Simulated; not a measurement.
# A defect in a wire: (2,2) C nanotube, NO placed on top of one C, part 3 of 5

Aim: how much does this defect scatter, and at which energies?

DFT PBE, plane waves, PAW; relaxation of a wire's period (the session's first sound run).

So far. Step 2 (Relaxation of atoms and period): The cell's length comes to 2.582 Å with spin left out. Step 3 (The wire at its relaxed period): At the computed energy nearest the Fermi level there are 2 channels a spin.

## 4. Relaxing the junction

This step: DFT PBE, plane waves, PAW; relaxation of a junction in a wire, ends held.

System of this step: (2,2) C nanotube, NO placed on top of one C. The cell holds 74 atoms: 72 C, 1 N and 1 O. Cell: a = 9.512 Å, b = 9.512 Å, c = 23.242 Å, α = 90.0°, β = 90.0°, γ = 90.0°. Regions: held atoms, 48 atoms (48 C); free atoms, 26 atoms (24 C, 1 N and 1 O). Vacuum lies along a and b. The structure's axis is c.

26 atoms at the defect are free to relax, while 48 stay where the perfect wire has them, so that the ends still repeat as a lead. The cutoff is set under the files' recommended one to save time.

Input file input.yaml:

```yaml
crystal:
  lattice:
    - [9.512, 0.0, 0.0]
    - [0.0, 9.512, 0.0]
    - [0.0, 0.0, 23.241624588]
  atoms:
    - { symbol: C, position: [0.620001145, 0.586690418, 0.0] }
    - { symbol: C, position: [0.636341847, 0.442004633, 0.0] }
    - { symbol: C, position: [0.413309582, 0.620001145, 0.055555556] }
    - { symbol: C, position: [0.557995367, 0.636341847, 0.055555556] }
    - { symbol: C, position: [0.442004633, 0.363658153, 0.055555556] }
    - { symbol: C, position: [0.586690418, 0.379998855, 0.055555556] }
    - { symbol: C, position: [0.363658153, 0.557995367, 0.0] }
    - { symbol: C, position: [0.379998855, 0.413309582, 0.0] }
    - { symbol: C, position: [0.620001145, 0.586690418, 0.111111111] }
    - { symbol: C, position: [0.636341847, 0.442004633, 0.111111111] }
    - { symbol: C, position: [0.413309582, 0.620001145, 0.166666667] }
    - { symbol: C, position: [0.557995367, 0.636341847, 0.166666667] }
    - { symbol: C, position: [0.442004633, 0.363658153, 0.166666667] }
    - { symbol: C, position: [0.586690418, 0.379998855, 0.166666667] }
    - { symbol: C, position: [0.363658153, 0.557995367, 0.111111111] }
    - { symbol: C, position: [0.379998855, 0.413309582, 0.111111111] }
    - { symbol: C, position: [0.620001145, 0.586690418, 0.222222222] }
    - { symbol: C, position: [0.636341847, 0.442004633, 0.222222222] }
    - { symbol: C, position: [0.413309582, 0.620001145, 0.277777778] }
    - { symbol: C, position: [0.557995367, 0.636341847, 0.277777778] }
    - { symbol: C, position: [0.442004633, 0.363658153, 0.277777778] }
    - { symbol: C, position: [0.586690418, 0.379998855, 0.277777778] }
    - { symbol: C, position: [0.363658153, 0.557995367, 0.222222222] }
    - { symbol: C, position: [0.379998855, 0.413309582, 0.222222222] }
    - { symbol: C, position: [0.620001145, 0.586690418, 0.333333333] }
    - { symbol: C, position: [0.636341847, 0.442004633, 0.333333333] }
    - { symbol: C, position: [0.413309582, 0.620001145, 0.388888889] }
    - { symbol: C, position: [0.557995367, 0.636341847, 0.388888889] }
    - { symbol: C, position: [0.442004633, 0.363658153, 0.388888889] }
    - { symbol: C, position: [0.586690418, 0.379998855, 0.388888889] }
    - { symbol: C, position: [0.363658153, 0.557995367, 0.333333333] }
    - { symbol: C, position: [0.379998855, 0.413309582, 0.333333333] }
    - { symbol: C, position: [0.620001145, 0.586690418, 0.444444444] }
    - { symbol: C, position: [0.636341847, 0.442004633, 0.444444444] }
    - { symbol: C, position: [0.413309582, 0.620001145, 0.5] }
    - { symbol: C, position: [0.557995367, 0.636341847, 0.5] }
    - { symbol: C, position: [0.442004633, 0.363658153, 0.5] }
    - { symbol: C, position: [0.586690418, 0.379998855, 0.5] }
    - { symbol: C, position: [0.363658153, 0.557995367, 0.444444444] }
    - { symbol: C, position: [0.379998855, 0.413309582, 0.444444444] }
    - { symbol: C, position: [0.620001145, 0.586690418, 0.555555556] }
    - { symbol: C, position: [0.636341847, 0.442004633, 0.555555556] }
    - { symbol: C, position: [0.413309582, 0.620001145, 0.611111111] }
    - { symbol: C, position: [0.557995367, 0.636341847, 0.611111111] }
    - { symbol: C, position: [0.442004633, 0.363658153, 0.611111111] }
    - { symbol: C, position: [0.586690418, 0.379998855, 0.611111111] }
    - { symbol: C, position: [0.363658153, 0.557995367, 0.555555556] }
    - { symbol: C, position: [0.379998855, 0.413309582, 0.555555556] }
    - { symbol: C, position: [0.620001145, 0.586690418, 0.666666667] }
    - { symbol: C, position: [0.636341847, 0.442004633, 0.666666667] }
    - { symbol: C, position: [0.413309582, 0.620001145, 0.722222222] }
    - { symbol: C, position: [0.557995367, 0.636341847, 0.722222222] }
    - { symbol: C, position: [0.442004633, 0.363658153, 0.722222222] }
    - { symbol: C, position: [0.586690418, 0.379998855, 0.722222222] }
    - { symbol: C, position: [0.363658153, 0.557995367, 0.666666667] }
    - { symbol: C, position: [0.379998855, 0.413309582, 0.666666667] }
    - { symbol: C, position: [0.620001145, 0.586690418, 0.777777778] }
    - { symbol: C, position: [0.636341847, 0.442004633, 0.777777778] }
    - { symbol: C, position: [0.413309582, 0.620001145, 0.833333333] }
    - { symbol: C, position: [0.557995367, 0.636341847, 0.833333333] }
    - { symbol: C, position: [0.442004633, 0.363658153, 0.833333333] }
    - { symbol: C, position: [0.586690418, 0.379998855, 0.833333333] }
    - { symbol: C, position: [0.363658153, 0.557995367, 0.777777778] }
    - { symbol: C, position: [0.379998855, 0.413309582, 0.777777778] }
    - { symbol: C, position: [0.620001145, 0.586690418, 0.888888889] }
    - { symbol: C, position: [0.636341847, 0.442004633, 0.888888889] }
    - { symbol: C, position: [0.413309582, 0.620001145, 0.944444444] }
    - { symbol: C, position: [0.557995367, 0.636341847, 0.944444444] }
    - { symbol: C, position: [0.442004633, 0.363658153, 0.944444444] }
    - { symbol: C, position: [0.586690418, 0.379998855, 0.944444444] }
    - { symbol: C, position: [0.363658153, 0.557995367, 0.888888889] }
    - { symbol: C, position: [0.379998855, 0.413309582, 0.888888889] }
    - { symbol: "N", position: [0.442004646, 0.209116521, 0.5], spin: 0.4 }
    - { symbol: O, position: [0.442004656, 0.086113998, 0.5], spin: 0.4 }
magnetization:
  spin_polarized: true
kpoints:
  mp_grid: { grid: [1, 1, 1] }
scf:
  occupations: { method: fermi_dirac, width: 0.1 }
hamiltonian:
  xc: pbe
relax:
  constraints:
    - { sites: [0, 1, 2, 3, 4, 5, 6, 7, 8, 9, 10, 11, 12, 13, 14, 15, 16, 17, 18, 19, 20, 21, 22, 23, 48, 49, 50, 51, 52, 53, 54, 55, 56, 57, 58, 59, 60, 61, 62, 63, 64, 65, 66, 67, 68, 69, 70, 71] }
  f_tol: 0.07
  max_steps: 30
basis:
  ecutwfc: "340 eV"
```

Launch:

```
dft run input.yaml --threads 8 --pin off --max-ram 16384MiB --backend cpu --events-out ev --progress --plain --runs-dir out
```

Numbers of over 12 decimals in the logs are rounded to 6 here.

What it wrote:

```text
[...]
Warning: crystal.symmetry: narrowed to the stabiliser of the relax constraints — unitary ops 2 → 1; lowered at sites 24, 25, 30, 31, 48, 49, 54, 55 (the operations that carried what is held of a site onto what its image site leaves free; the constrained walk keeps no symmetry that its constraints do not admit)
[...]
Crystal: 74 atoms, lattice volume = 2102.859 Å³
Basis set: ecut = 340 eV, 29909 PW (Γ), exchange–correlation on 120×120×288 points (8 copies of the dense FFT grid, shifted against one another)
Bands: 224, of which v1, the nominal top of the filled ones, is band 150 counted from 1 (149 counted from 0)
Symmetry: 1 space group operations
k-points: 1
[...]
Starting moments: Σ|m| = 0.8 μB on 2 of 74 sites
[...]
SCF iter   1: F=—  HF=-18972.041486 eV  |F-HF|=—  |Δ(HF+E_count)|=         —  Δρ=3.53e-2 (↑3.53e-2 ↓3.44e-2)  dr2=1.23e2  dr2_m=2.25e-1  M=0.006 μB ∫|m|=0.122 μB  β_m=0.30  ethr=3.10e-3  ⟨swp⟩=10.0  Hψ=2807  notcnv=0  defer=40
[...]
spin=Collinear: Resta preconditioning applied to the charge; magnetization (m = ρ↑ − ρ↓) channel mixes plain (no charge-response kernel on spin).
SCF iter   2: F=—  HF=-18952.309798 eV  |F-HF|=—  |Δ(HF+E_count)|=    1.97e1  Δρ=2.92e-2 (↑2.65e-2 ↓2.92e-2)  dr2=1.40e2  dr2_m=1.15e-1  M=0.047 μB ∫|m|=0.166 μB  β_m=0.30  ethr=3.10e-3  ⟨swp⟩=4.5  Hψ=1112  notcnv=0  defer=74
[...]
spin=Collinear: LDOS preconditioning applied to the charge; magnetization (m = ρ↑ − ρ↓) channel mixes plain (no charge-response kernel on spin).
SCF iter   3: F=—  HF=-18939.386747 eV  |F-HF|=—  |Δ(HF+E_count)|=    1.29e1  Δρ=1.53e-2 (↑1.53e-2 ↓1.51e-2)  dr2=1.96e1  dr2_m=9.95e-2  M=0.564 μB ∫|m|=0.715 μB  β_m=1.00  ethr=3.10e-3  ⟨swp⟩=5.0  Hψ=896  notcnv=0  defer=74
[...]
SCF iter   8: F=—  HF=-18934.487912 eV  |F-HF|=—  |Δ(HF+E_count)|=   8.72e-2  Δρ=8.79e-4 (↑8.22e-4 ↓8.79e-4)  dr2=9.21e-2  dr2_m=9.65e-4  M=0.993 μB ∫|m|=1.457 μB  β_m=0.30  ethr=1.37e-4  ⟨swp⟩=4.0  Hψ=542  notcnv=0  defer=72
[...]
spin-set hold released at iteration 8 (site moments contracting): the magnetisation degrees of freedom join the quasi-Newton model from the next iteration; the mixer history was flushed
SCF iter   9: F=—  HF=-18934.499393 eV  |F-HF|=—  |Δ(HF+E_count)|=   1.15e-2  Δρ=6.62e-4 (↑6.26e-4 ↓6.62e-4)  dr2=4.66e-2  dr2_m=1.66e-3  M=1.012 μB ∫|m|=1.496 μB  β_m=0.64  ethr=3.08e-5  ⟨swp⟩=1.5  Hψ=483  notcnv=0  defer=72
[...]
SCF iter  15: F=-18934.530614 eV  HF=-18934.530615 eV  |F-HF|=9.02e-7  |Δ(HF+E_count)|=   1.34e-5  Δρ=1.15e-5 (↑1.15e-5 ↓1.10e-5)  dr2=3.91e-6  dr2_m=1.94e-6  M=1.042 μB ∫|m|=1.766 μB  ethr=4.76e-9  ⟨swp⟩=3.5  Hψ=1050  notcnv=0
SCF 1 converged in 15 iterations: F = -18934.530614 eV  dr2 = 3.91e-6
[...]
relax step   1: F+E_penalty+E_count = -18934.53061369 eV  Δ(F+E_penalty+E_count) = +0.000e0 eV  max|allowed force component| = 5.028e0 eV/Å  Δτ_max = 0.0000 Å  (15 SCF iters, dr2 threshold 1.00e-4 eV, accepted)
[...]
Starting moments: Σ|m| = 0.8 μB on 2 of 74 sites; this step starts from the density that it was given
[...]
SCF iter  15: F=-18935.101502 eV  HF=-18935.101506 eV  |F-HF|=4.20e-6  |Δ(HF+E_count)|=   1.39e-5  Δρ=1.07e-5 (↑1.07e-5 ↓9.69e-6)  dr2=6.93e-6  dr2_m=1.38e-6  M=1.143 μB ∫|m|=2.112 μB  ethr=5.64e-9  ⟨swp⟩=1.0  Hψ=1074  notcnv=0
SCF 2 converged in 15 iterations: F = -18935.101502 eV  dr2 = 6.93e-6
[...]
relax step   2: F+E_penalty+E_count = -18935.10150200 eV  Δ(F+E_penalty+E_count) = -5.709e-1 eV  max|allowed force component| = 2.430e0 eV/Å  Δτ_max = 0.1927 Å  (15 SCF iters, dr2 threshold 1.00e-4 eV, accepted)
SCF iter   1: F=—  HF=-18935.287522 eV  |F-HF|=—  |Δ(HF+E_count)|=         —  Δρ=2.69e-3 (↑2.69e-3 ↓2.42e-3)  dr2=2.63e-1  dr2_m=3.56e-2  M=1.266 μB ∫|m|=2.165 μB  β_m=0.30  ethr=4.68e-4  ⟨swp⟩=4.5  Hψ=1156  notcnv=0  defer=70
[...]
SCF iter   8: F=-18935.280685 eV  HF=-18935.280684 eV  |F-HF|=4.82e-7  |Δ(HF+E_count)|=   9.12e-6  Δρ=7.52e-6 (↑6.30e-6 ↓7.52e-6)  dr2=1.77e-6  dr2_m=7.10e-7  M=1.248 μB ∫|m|=2.367 μB  ethr=4.58e-9  ⟨swp⟩=1.0  Hψ=1153  notcnv=0
SCF 3 converged in 8 iterations: F = -18935.280685 eV  dr2 = 1.77e-6
[...]
relax step   3: F+E_penalty+E_count = -18935.28068464 eV  Δ(F+E_penalty+E_count) = -1.792e-1 eV  max|allowed force component| = 9.829e-1 eV/Å  Δτ_max = 0.0818 Å  (8 SCF iters, dr2 threshold 1.00e-4 eV, accepted)
[... from here on, the SCF cycles and remarks between the steps are left out ...]
relax step   4: F+E_penalty+E_count = -18935.38875803 eV  Δ(F+E_penalty+E_count) = -1.081e-1 eV  max|allowed force component| = 6.642e-1 eV/Å  Δτ_max = 0.1942 Å  (6 SCF iters, dr2 threshold 1.00e-4 eV, accepted)
relax step   5: F+E_penalty+E_count = -18935.46529883 eV  Δ(F+E_penalty+E_count) = -7.654e-2 eV  max|allowed force component| = 8.019e-1 eV/Å  Δτ_max = 0.1951 Å  (8 SCF iters, dr2 threshold 7.22e-5 eV, accepted)
relax step   6: F+E_penalty+E_count = -18935.49829693 eV  Δ(F+E_penalty+E_count) = -3.300e-2 eV  max|allowed force component| = 5.377e-1 eV/Å  Δτ_max = 0.1951 Å  (7 SCF iters, dr2 threshold 1.00e-4 eV, accepted)
relax step   7: F+E_penalty+E_count = -18935.53018127 eV  Δ(F+E_penalty+E_count) = -3.188e-2 eV  max|allowed force component| = 8.010e-1 eV/Å  Δτ_max = 0.1946 Å  (7 SCF iters, dr2 threshold 1.00e-4 eV, accepted)
relax step   8: F+E_penalty+E_count = -18935.55125194 eV  Δ(F+E_penalty+E_count) = -2.107e-2 eV  max|allowed force component| = 8.855e-1 eV/Å  Δτ_max = 0.1867 Å  (6 SCF iters, dr2 threshold 1.00e-4 eV, accepted)
relax step   9: F+E_penalty+E_count = -18935.60638451 eV  Δ(F+E_penalty+E_count) = -5.513e-2 eV  max|allowed force component| = 1.471e0 eV/Å  Δτ_max = 0.1948 Å  (5 SCF iters, dr2 threshold 1.00e-4 eV, accepted)
relax step  10: F+E_penalty+E_count = -18935.72714441 eV  Δ(F+E_penalty+E_count) = -1.208e-1 eV  max|allowed force component| = 2.837e0 eV/Å  Δτ_max = 0.1867 Å  (8 SCF iters, dr2 threshold 1.00e-4 eV, accepted)
relax step  11: F+E_penalty+E_count = -18936.01237768 eV  Δ(F+E_penalty+E_count) = -2.852e-1 eV  max|allowed force component| = 3.029e0 eV/Å  Δτ_max = 0.1953 Å  (10 SCF iters, dr2 threshold 1.00e-4 eV, accepted)
relax step  12: F+E_penalty+E_count = -18936.44749044 eV  Δ(F+E_penalty+E_count) = -4.351e-1 eV  max|allowed force component| = 3.237e0 eV/Å  Δτ_max = 0.2000 Å  (11 SCF iters, dr2 threshold 1.00e-4 eV, accepted)
[...]
SCF 27 converged in 12 iterations: F = -18937.158650 eV  dr2 = 1.55e-10
relax step  27: F+E_penalty+E_count = -18937.15865014 eV  Δ(F+E_penalty+E_count) = -2.801e-3 eV  max|allowed force component| = 4.447e-2 eV/Å  Δτ_max = 0.0327 Å  (12 SCF iters, accepted)
SCF converged after 12 iterations
Magnetization: -0.0002 μB (149.4999 up, 149.5001 down)
Absolute magnetization: 0.0005 μB (∫|ρ↑−ρ↓|, with the PAW one-centre terms)
[...]
Per-site moments (μB) at R_I (Å): [(1.6873690593743208e-6, 0.571313), (-1.569715189922857e-6, 0.571313), (-2.8191231621716654e-7, 0.571313), (3.372640840957377e-7, 0.571313), (-9.552097977383313e-7, 0.571313), (1.1242205527394047e-6, 0.571313), (1.199860278609377e-6, 0.571313), (-1.0624692886582784e-6, 0.571313), (-4.068212698827861e-7, 0.571313), (4.793893892798385e-7, 0.571313), (1.295705484865026e-6, 0.571313), (- [...]
Free energy (F): -18937.158650 eV
[...]
Internal energy: -18936.459757 eV  (E = F + TS)
E sigma→0 (E₀):  -18936.809203 eV
Entropy (-TS):   -0.698893 eV (-9.445 meV/atom)
Fermi energy:    -0.860089 eV
[...]
--- Forces (eV/Å), atoms counted from 1 ---
  atom   1  C      0.01305865     0.07199548     0.00015376
  atom   2  C      0.00238979    -0.06218143    -0.00036667
  atom   3  C     -0.09168392    -0.00580688    -0.00715272
  atom   4  C      0.10351602     0.01499895     0.01239987
  atom   5  C     -0.08944084    -0.01021814    -0.02075040
  atom   6  C      0.08401191    -0.00005758    -0.00006124
  atom   7  C     -0.01262310     0.11529052    -0.00166640
  atom   8  C      0.01585819    -0.12000510    -0.00035539
  atom   9  C     -0.00854723     0.13305713     0.00310092
  atom  10  C      0.00619555    -0.13520554     0.02114106
  atom  11  C     -0.09710915    -0.00433845     0.00397946
  atom  12  C      0.10084394     0.00844985    -0.00298383
  atom  13  C     -0.14781759    -0.00356435     0.00855530
  atom  14  C      0.11815586     0.00432591    -0.02035637
  atom  15  C     -0.00652298     0.08961859     0.01500765
  atom  16  C     -0.00452402    -0.09747654     0.02453319
  atom  17  C      0.01777414     0.15539493     0.05797873
  atom  18  C      0.03644269    -0.11943144     0.08441625
  atom  19  C     -0.03109543    -0.06311956     0.30821198
  atom  20  C      0.04542946    -0.02639540     0.23213720
  atom  21  C     -0.04599074    -0.00638092     0.20918700
  atom  22  C      0.05510899     0.05081607     0.33343800
  atom  23  C     -0.01686716     0.15048539     0.06603242
  atom  24  C     -0.03093603    -0.13971593    -0.01383012
  atom  25  C     -0.00072684     0.00028057     0.00240771
  atom  26  C     -0.00302770    -0.00321797    -0.00131247
  atom  27  C      0.00136378     0.01014399    -0.00673085
  atom  28  C     -0.00230518     0.00256607     0.00875682
  atom  29  C      0.00953488     0.00347134    -0.01001350
  atom  30  C     -0.01400475    -0.00480195     0.00451256
  atom  31  C     -0.00152914     0.00367526     0.00211238
  atom  32  C      0.00475312    -0.00677424     0.00522474
  atom  33  C     -0.00150490     0.00392987    -0.01267470
  atom  34  C      0.00222816     0.00463835    -0.00690608
  atom  35  C      0.00717034     0.01792945     0.01535415
  atom  36  C     -0.02135782    -0.01048315     0.00221591
  atom  37  C     -0.02322044    -0.02673336     0.00554550
  atom  38  C     -0.01093391    -0.01920652     0.00063364
  atom  39  C      0.01275941    -0.00060567    -0.00506343
  atom  40  C      0.01145679    -0.00729161    -0.00356146
[...]
atom  63  C     -0.00186647     0.15847086    -0.00853239
  atom  64  C     -0.01993792    -0.13789007     0.02472090
  atom  65  C     -0.00893938     0.14152284    -0.00560470
  atom  66  C      0.00682663    -0.14113221    -0.01975284
  atom  67  C     -0.10020727    -0.01127540     0.00460000
  atom  68  C      0.10837712     0.01988762    -0.01359772
  atom  69  C     -0.09565478    -0.00951073     0.01536252
  atom  70  C      0.09284995    -0.00013009    -0.00275157
  atom  71  C     -0.01163389     0.09044460    -0.00849128
  atom  72  C      0.00251794    -0.10690323    -0.02501674
  atom  73  N      0.00730841     0.00640652     0.04447087
  atom  74  O      0.01665868     0.02528012    -0.03517509
  max |Σ_I F_I| component: 1.43e-5 eV/Å
--- Relaxed structure (27 steps of the walk, 27 accepted, 0 SCFs on fresh bases) ---
  F+E_penalty+E_count = -18937.15865014 eV   max|allowed force component| = 4.447e-2 eV/Å
  atoms:
    - { symbol: C, position: [0.620001, 0.586690418, 0.0] }
    - { symbol: C, position: [0.636342, 0.442005, 0.0] }
    - { symbol: C, position: [0.413310, 0.620001, 0.055556] }
    - { symbol: C, position: [0.557995, 0.636342, 0.055556] }
    - { symbol: C, position: [0.442005, 0.363658, 0.055556] }
    - { symbol: C, position: [0.586690418, 0.379999, 0.055556] }
    - { symbol: C, position: [0.363658, 0.557995, 0.0] }
    - { symbol: C, position: [0.379999, 0.413310, 0.0] }
    - { symbol: C, position: [0.620001, 0.586690418, 0.111111] }
    - { symbol: C, position: [0.636342, 0.442005, 0.111111] }
    - { symbol: C, position: [0.413310, 0.620001, 0.166667] }
    - { symbol: C, position: [0.557995, 0.636342, 0.166667] }
    - { symbol: C, position: [0.442005, 0.363658, 0.166667] }
    - { symbol: C, position: [0.586690418, 0.379999, 0.166667] }
    - { symbol: C, position: [0.363658, 0.557995, 0.111111] }
    - { symbol: C, position: [0.379999, 0.413310, 0.111111] }
    - { symbol: C, position: [0.620001, 0.586690418, 0.222222] }
    - { symbol: C, position: [0.636342, 0.442005, 0.222222] }
    - { symbol: C, position: [0.413310, 0.620001, 0.277778] }
    - { symbol: C, position: [0.557995, 0.636342, 0.277778] }
    - { symbol: C, position: [0.442005, 0.363658, 0.277778] }
    - { symbol: C, position: [0.586690418, 0.379999, 0.277778] }
    - { symbol: C, position: [0.363658, 0.557995, 0.222222] }
    - { symbol: C, position: [0.379999, 0.413310, 0.222222] }
    - { symbol: C, position: [0.619836, 0.587016, 0.333834] }
    - { symbol: C, position: [0.635418, 0.442434, 0.333968] }
    - { symbol: C, position: [0.412581, 0.618446, 0.390195] }
    - { symbol: C, position: [0.558219, 0.636511, 0.390257] }
    - { symbol: C, position: [0.441713, 0.362553, 0.389700] }
    - { symbol: C, position: [0.585907, 0.382054, 0.390174] }
    - { symbol: C, position: [0.364280, 0.557359, 0.334080] }
    - { symbol: C, position: [0.380090, 0.412283, 0.333756] }
    - { symbol: C, position: [0.621830, 0.592495, 0.445516] }
    - { symbol: C, position: [0.634588, 0.443603, 0.446401] }
    - { symbol: C, position: [0.412795, 0.619367, 0.500365] }
    - { symbol: C, position: [0.558994, 0.643071, 0.500435] }
    - { symbol: C, position: [0.430855, 0.340873, 0.500574] }
    - { symbol: C, position: [0.596953, 0.377326, 0.500498] }
    - { symbol: C, position: [0.364596, 0.556237, 0.445705] }
    - { symbol: C, position: [0.378580, 0.410283, 0.445535] }
[...]
- { symbol: C, position: [0.442005, 0.363658, 0.833333] }
    - { symbol: C, position: [0.586690418, 0.379999, 0.833333] }
    - { symbol: C, position: [0.363658, 0.557995, 0.777778] }
    - { symbol: C, position: [0.379999, 0.413310, 0.777778] }
    - { symbol: C, position: [0.620001, 0.586690418, 0.888889] }
    - { symbol: C, position: [0.636342, 0.442005, 0.888889] }
    - { symbol: C, position: [0.413310, 0.620001, 0.944444] }
    - { symbol: C, position: [0.557995, 0.636342, 0.944444] }
    - { symbol: C, position: [0.442005, 0.363658, 0.944444] }
    - { symbol: C, position: [0.586690418, 0.379999, 0.944444] }
    - { symbol: C, position: [0.363658, 0.557995, 0.888889] }
    - { symbol: C, position: [0.379999, 0.413310, 0.888889] }
    - { symbol: N, position: [0.413109, 0.182662, 0.497494] }
    - { symbol: O, position: [0.372222, 0.129812, 0.541950] }
```

Run time: 4.7 min. Hardware: 8 threads of Arm Neoverse V1, shared host; peak memory 2.2 GiB.

Relaxation path (22 of 27):

```tsv
step	energy less that of the first step (eV)	largest force component (eV/Å)
1	0.0000	5.0280
2	-0.5709	2.4298
3	-0.7501	0.9829
5	-0.9347	0.8019
6	-0.9677	0.5377
7	-0.9996	0.8010
8	-1.0206	0.8855
10	-1.1965	2.8365
11	-1.4818	3.0289
12	-1.9169	3.2366
13	-2.1740	3.5603
15	-2.3463	0.7884
16	-2.3905	0.1530
17	-2.3952	0.3120
18	-2.4027	0.5616
20	-2.4784	0.7414
21	-2.5267	0.5349
22	-2.5546	1.0569
23	-2.5840	0.3796
25	-2.6164	0.2305
26	-2.6252	0.1594
27	-2.6280	0.0445
```

The atoms that moved most (Å):

```tsv
atom	dx	dy	dz	length
O74	-0.664	0.416	0.975	1.251
N73	-0.275	-0.252	-0.058	0.377
C37	-0.106	-0.217	0.013	0.242
C38	0.098	-0.025	0.012	0.102
C41	0.025	0.066	-0.009	0.071
C36	0.009	0.064	0.010	0.065
C33	0.017	0.055	0.025	0.063
C34	-0.017	0.015	0.045	0.051
```

This step gave:

| Item | Value |
| --- | --- |
| energy at zero smearing | -18936.8092 eV |
| absolute moment | 0 μB |

The largest force component on a free atom ends at 0.044 eV/Å, under the limit of 0.07. N ends nearest to O at 1.21 Å and C at 1.52 Å.

(Part 3 of 5 ends here.)

[Logs are printed without paths, hosts, clocks, repeated set-up lines and the standing remarks that a program may print on its own settings, such as how far it seeks lower states.]

[Hosts, paths, dates, database ids (printed as entryN), source tags and the programs' standing remarks are cut or masked in the printed files.]
